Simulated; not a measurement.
# One crystal, many levels of theory: WSSe/WSSe (bilayer of trigonal-prismatic sheets), part 2 of 2

Aim: the gap of WSSe/WSSe (bilayer of trigonal-prismatic sheets) at several levels of theory on one structure, with the time that each takes.

Density functionals, hybrids and G0W0, plane waves, PAW. Known limits of the many-body steps: finite bands, screening cutoff and k mesh; no spin-orbit coupling in G0W0.

So far. Step 2 (PBE on the 9×9×1 mesh): Over mesh and path the gap is 1.024 eV, from k = Γ to k = (0.167, 0.167, 0.000). The least direct gap found is 1.718 eV, at k = (0.333, 0.333, 0.000). On the 9×9×1 mesh alone the same run gives 1.107 eV, so that mesh misses an edge of PBE: 1.107 − 1.024 = +0.083 eV. The program's warnings for this run: xc potential rough in thin density. Step 3 (PBE+SOC on the 9×9×1 mesh): Over mesh and listed points the gap is 0.911 eV, from k = Γ to k = (0.167, 0.167, 0.000).

### 4. HSE06 on the 6×6×1 mesh

HSE06 mixes in a quarter of exact exchange at short range.

This step: DFT, HSE06, plane waves, PAW; PAW set soft_1.

File input.yaml:

```yaml
crystal:
  lattice:
    - [3.2206075182, 0.0, 0.0]
    - [-1.6103037591, 2.7891279264, 0.0]
    - [0.0, 0.0, 42.0]
  atoms:
    - { symbol: W, position: [0.3333333333, 0.6666666667, 0.4291374954] }
    - { symbol: S, position: [0.6666666667, 0.3333333333, 0.4657719506] }
    - { symbol: Se, position: [0.6666666667, 0.3333333333, 0.3882239616] }
    - { symbol: W, position: [0.6666666667, 0.3333333333, 0.5708793871] }
    - { symbol: S, position: [0.0, 0.0, 0.5342191129] }
    - { symbol: Se, position: [0.0, 0.0, 0.6117760384] }
  periodic: [true, true, false]
kpoints:
  mp_grid: { grid: [6, 6, 1] }
  band_path:
    path:
      - [0.0, 0.0, 0.0]
      - [0.5, 0.0, 0.0]
      - [0.3333333333, 0.3333333333, 0.0]
      - [0.1666666667, 0.1666666667, 0.0]
    npoints: 1
hamiltonian:
  xc: hse06
  pseudopotentials: { kind: paw, paw: { folder: soft_1 } }
scf:
  occupations: { method: fixed }
  n_extra_bands: 6
output:
  eigenvalues: true
```

On the command line:

```bash
$ dft run input.yaml --threads 4 --pin off --max-ram 17510MiB --backend cpu --events-out ev --progress --plain --runs-dir out
```

Numbers of over 12 decimals in the logs are rounded to 6 here.

Log:

```text
[...]
davidson cushion auto → on  (no smearing: the cushion is to keep the highest requested band from converging to the state above it; pin scf.eigensolver.cushion to override)
Crystal: 6 atoms, lattice volume = 377.273 Å³
Basis set: ecut = 420 eV, 7485 PW (Γ)
Bands: 42, of which v1, the nominal top of the filled ones, is band 36 counted from 1 (35 counted from 0)
Symmetry: 6 space group operations
[...]
k-points: 7 of 36 (time reversal used)
[...]
k-point 0: bands = [... 32 lower, -6.7664, -6.7664, -5.9439, -4.7792, -1.8550, -1.8550, -1.6889, -1.6889, ... 2 higher]
  k-point 1: bands = [... 32 lower, -7.2038, -7.0071, -6.0918, -5.6006, -2.7011, -2.4761, -2.1187, -1.9525, ... 2 higher]
  k-point 2: bands = [... 32 lower, -6.9672, -6.8645, -6.8620, -6.6632, -2.6409, -2.3655, -2.3648, -2.2268, ... 2 higher]
  k-point 6: bands = [... 32 lower, -8.2759, -8.1131, -5.4666, -5.3697, -3.1595, -3.0754, -1.7354, -1.6564, ... 2 higher]
  the weakly bound empty levels are not read free of the cell's end (exact_exchange)
[key lines of the parts left out:]
Free energy (F): -33524.031479 eV
Fermi energy:    -4.779225 eV
```

Elapsed: 2.3 min, on 4 threads of Arm Neoverse V1, shared host; peak memory 5.9 GiB; 8.8 min of CPU time.

Numbers from this step:

```
gap                             : 1.560 eV
valence top at                  : Γ
conduction bottom at            : k = (0.167, 0.167, 0.000)
least direct gap                : 2.210 eV
ionisation potential (top face) : 4.734 eV
electron affinity (top face)    : 3.174 eV
exact-exchange fraction         : 0.25
```

Over mesh and listed points the gap is 1.560 eV, from k = Γ to k = (0.167, 0.167, 0.000). The least direct gap found is 2.210 eV, at k = (0.333, 0.333, 0.000). HSE06 against PBE: 1.560 − 1.024 = +0.536 eV. The runs also differ in mesh (9×9×1 and 6×6×1), so how much of this comes from the functional alone is not known.

### 5. G0W0@PBE, 6×6×1 mesh, 556 empty bands, screening to 75 eV, PAW set soft_1 files

G0W0 replaces the xc potential by a self-energy built once from the orbitals of the start. Levels are corrected in the window of bands that the input names, at points of the mesh.

This step: G0W0 on PBE, plane waves, PAW; PAW set soft_1.

Changes to input.yaml since step 4:

```diff
@@ -15,11 +15,4 @@
   mp_grid: { grid: [6, 6, 1] }
-  band_path:
-    path:
-      - [0.0, 0.0, 0.0]
-      - [0.5, 0.0, 0.0]
-      - [0.3333333333, 0.3333333333, 0.0]
-      - [0.1666666667, 0.1666666667, 0.0]
-    npoints: 1
 hamiltonian:
-  xc: hse06
+  xc: pbe
   pseudopotentials: { kind: paw, paw: { folder: soft_1 } }
@@ -27,4 +20,8 @@
   occupations: { method: fixed }
-  n_extra_bands: 6
-output:
-  eigenvalues: true
+  convergence: { dr2_threshold: 1.0e-10 }
+gw:
+  n_empty_bands: 556
+  ecut_chi: 75.0
+  qp_bands: [v2, c2]
+  qp_kpoints: band_edges
+  screening: { model: contour_deformation }
```

Log:

```text
[...]
Crystal: 6 atoms, lattice volume = 377.273 Å³
Basis set: ecut = 420 eV, 7485 PW (Γ)
Bands: 44, of which v1, the nominal top of the filled ones, is band 36 counted from 1 (35 counted from 0)
Symmetry: 6 space group operations
[...]
k-points: 7 of 36 (time reversal used)
[...]
1    38     -2.7054   -13.2466    -3.6669   -17.3871  0.7477    -2.2259    -2.2317  root
[...]
6    35     -5.0767   -18.6268     0.6012   -17.9090  0.7423    -5.1935    -5.1933  root
     6    36     -4.9797   -18.6628     0.5994   -17.9510  0.7423    -5.0922    -5.0920  root
     6    37     -3.2626   -15.6392    -3.6472   -19.7970  0.7395    -2.7461    -2.7521  root
     6    38     -3.1771   -15.6251    -3.6429   -19.7790  0.7396    -2.6602    -2.6662  root
[key lines of the parts left out:]
SCF converged after 16 iterations
Free energy (F): -33518.154029 eV
Fermi energy:    -4.398274 eV
```

Elapsed: 11 min, on 4 threads; peak memory 7 GiB.

Numbers from this step:

```yaml
bands_summed: 592
plane_waves_in_the_screening_matrix: 539
g0w0_gap_over_the_corrected_points: 1.498 eV
k_of_the_valence_top: 0, 0, 0
k_of_the_conduction_bottom: 0.1667, 0.1667, 0
starting_gap_on_the_mesh: 1.026 eV
z_at_the_valence_top: 0.7432
z_at_the_conduction_bottom: 0.7504
least_direct_g0w0_gap_over_the_corrected_points: 2.340 eV
```

Over 5 of 7 irreducible mesh points the G0W0 gap is 1.498 eV, from k = Γ to k = (0.167, 0.167, 0.000). The PBE gap of this run on the mesh is 1.026 eV. The two states that bound the G0W0 gap lie that far apart at the start, so the correction of the gap is 1.498 − 1.026 = +0.472 eV.

### 6. Gap and time by level

Each gap is the least one over the points named; times are wall times on shared hosts, not benchmarks. A G0W0 time includes the run's own self-consistent start. Runs with listed points see these and the mesh alone, so an edge that moves elsewhere is missed. Rows marked * are further runs, not shown as steps, whose inputs differ from the G0W0 step on the same start in the columns given; solver thresholds can differ too.

```tsv
level	mesh	files, cutoff	bands summed, screening	points	gap (eV)	valence top	conduction bottom	least direct gap (eV)	time
PBE	9×9×1	soft_1 PAW, 420 eV	-	mesh and path	1.024	Γ	(0.167, 0.167, 0.000)	1.718	15 s
PBE+SOC	9×9×1	soft_1 PAW, 420 eV	-	mesh and listed points	0.911	Γ	(0.167, 0.167, 0.000)	1.447	67 s
HSE06	6×6×1	soft_1 PAW, 420 eV	-	mesh and listed points	1.560	Γ	(0.167, 0.167, 0.000)	2.210	2.3 min
G0W0@PBE*	6×6×1	soft_1 PAW, 420 eV	260, 41 eV	5 of 7 irreducible mesh points	1.435	Γ	(0.167, 0.167, 0.000)	2.366	1.9 min
G0W0@PBE	6×6×1	soft_1 PAW, 420 eV	592, 75 eV	5 of 7 irreducible mesh points	1.498	Γ	(0.167, 0.167, 0.000)	2.340	11 min
```

### 7. Results

```yaml
pbe_over_mesh_and_path: 1.024 eV
pbe_soc_over_mesh_and_listed_points: 0.911 eV
hse06_over_mesh_and_listed_points: 1.560 eV
g0w0_pbe_592_bands_6x6x1_over_5_of_7_irreducible_mesh_points: 1.498 eV
known_limits: finite bands, screening cutoff and k mesh; no spin-orbit coupling in G0W0
```

**Reading.** The rows run from 0.911 eV (PBE+SOC) to 1.560 eV (HSE06). They differ in mesh, bands and screening cutoff of G0W0 and the points over which the gap was sought as well as in level, so only pairs that share these are like for like. PBE+SOC against PBE: 0.911 − 1.024 = −0.113 eV, with the same mesh, set of files (read in its fully relativistic form for the spin-orbit run) and cutoff, and both edges at the same k points. The spin-orbit run sees mesh and listed points alone, so its gap is an upper bound: the coupling can move an edge off these points, the more so as this crystal has no centre of inversion, and the change over the zone, its sign included where it is small, is not known. G0W0@PBE (592 bands, 6×6×1) moves the gap of its own start on the mesh by 1.498 − 1.026 = +0.472 eV, between the same two levels. Both edges that PBE shows over mesh and path lie at k points where levels were corrected. Levels at other points were not corrected, so a lower G0W0 gap elsewhere in the zone is not ruled out. What spin-orbit coupling does to the G0W0 levels was not computed, so no sum with the G0W0 gap is formed. For G0W0@PBE: from 260 bands and 41 eV to 592 bands and 75 eV the gap moves by 1.498 − 1.435 = +0.063 eV; bands and screening cutoff rise together, so their parts are not told apart. Two runs can't test a law of convergence, so the limit is not known. The G0W0 runs are scalar-relativistic. No pair of G0W0 runs that differ in the mesh alone is shown (6×6×1 is a supercell whose nearest images lie 19 Å apart), so the error from the mesh is not known here. G0W0 is shown with one set of atomic data (soft_1 PAW), so the error from the files is not known here.

[Paths, hosts, dates, memory and timing lines, banners, echoed tables and standing remarks are left out of the program output.]

[Logs are printed without paths, hosts, clocks, repeated set-up lines and the standing remarks that a program may print on its own settings, such as how far it seeks lower states.]

[Runs of the session that timed out or met a known fault of the program may be left out.]

[Cells called generated may have been cut or substituted from an entry of the Crystallography Open Database or the Materials Project.]

[Hosts, paths, dates, database ids (printed as entryN), source tags and the programs' standing remarks are cut or masked in the printed files.]
